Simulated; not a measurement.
# KCl(001) slab, 2 layers: heat capacity C_V against temperature, fitted and tested on a withheld row

System: KCl(001) slab, 2 layers, 2 Cl and 2 K in the cell. Cell as run: a = 4.425, b = 4.425, c = 30.090 Å, angles 90.0, 90.0, 90.0°, 4 atoms. From the study “KCl(001) slab, 2 layers: from the cell to its phonons”.

Method: DFT PBE, scalar-relativistic, plane waves, PAW; PAW set soft_1. Settings shared by all rows: cutoff 420 eV, 4×4×1 k-mesh, 4×4×1 q-mesh, fixed occupations, PAW set soft 1. Values taken over the cell's volume include its vacuum. The program's warnings: phonon interpolation lacks quadrupole term and symmetry narrowed by fft grid. Without the field, the optical modes at Γ span 46 to 161 cm⁻¹. In a sheet or slab the interpolated bending branch near Γ is rough, since the rotational sum rule isn't imposed. The starting cell was built on a prototype and not taken from a measurement. These are harmonic frequencies at zero temperature: anharmonic shifts, linewidths and thermal expansion are left out.

Harmonic thermodynamic functions per atom, from the density of states. Interpolated from a 4×4×1 q mesh.

Computed values, one withheld:

| temperature (K) | heat capacity C_V (J/mol-atom/K) |
| --- | --- |
| 0 | 0.00 |
| 100 | 20.33 |
| 200 | 23.62 |
| 300 | 24.32 |
| 400 | ? |
| 500 | 24.70 |
| 600 | 24.77 |
| 700 | 24.81 |
| 800 | 24.83 |
| 900 | 24.85 |
| 1000 | 24.86 |

Choose a law, fit it, and give the withheld heat capacity C_V (temperature = 400 K).

**Law.** At high temperature the harmonic heat capacity approaches 3R as C_V = 3R (1 − Θ²/20T² + b/T⁴), a parabola in 1/T², with Θ the second-moment Debye temperature. Only rows above 0.85 × 3R are used. In symbols, C_V = c0 + c1 w + c2 w², w = 10⁴/T², with heat capacity C_V in J/mol-atom/K.

**Fit.** Least squares on 8 rows gives c0 = 24.9183, c1 = -5.5134 and c2 = 1.2764.

| temperature (K) | w | computed | fit | computed − fit |
| --- | --- | --- | --- | --- |
| 200 | 0.25 | 23.62 | 23.620 | 0.000 |
| 300 | 0.11111 | 24.32 | 24.321 | -0.001 |
| 500 | 0.04 | 24.70 | 24.700 | 0.000 |
| 600 | 0.027778 | 24.77 | 24.766 | 0.004 |
| 700 | 0.020408 | 24.81 | 24.806 | 0.004 |
| 800 | 0.015625 | 24.83 | 24.832 | -0.002 |
| 900 | 0.012346 | 24.85 | 24.850 | 0.000 |
| 1000 | 0.01 | 24.86 | 24.863 | -0.003 |

The intercept, 24.92, stands against 3R = 24.94 J/(mol K). From the linear term, Θ = √(−20 × 10⁴ c1 / c0) = 210 K.

**Prediction.** At temperature = 400 K, w = 0.0625, so the law predicts 24.579 J/mol-atom/K. The computed value is 24.58 J/mol-atom/K, within one unit of its last digit of the prediction. The row lies between fitted rows, so this is an interpolation. The miss is of the size of the rounding of the printed values.

Measured cost: 3.6 min on 4 threads of Arm Neoverse V2, shared host (DFPT phonons, PBE, KCl, 4 atoms, k-mesh 4×4×1, cutoff 420 eV, q-mesh 4×4×1).

[Hosts, paths, dates, database ids (printed as entryN), source tags and the programs' standing remarks are cut or masked in the printed files.]
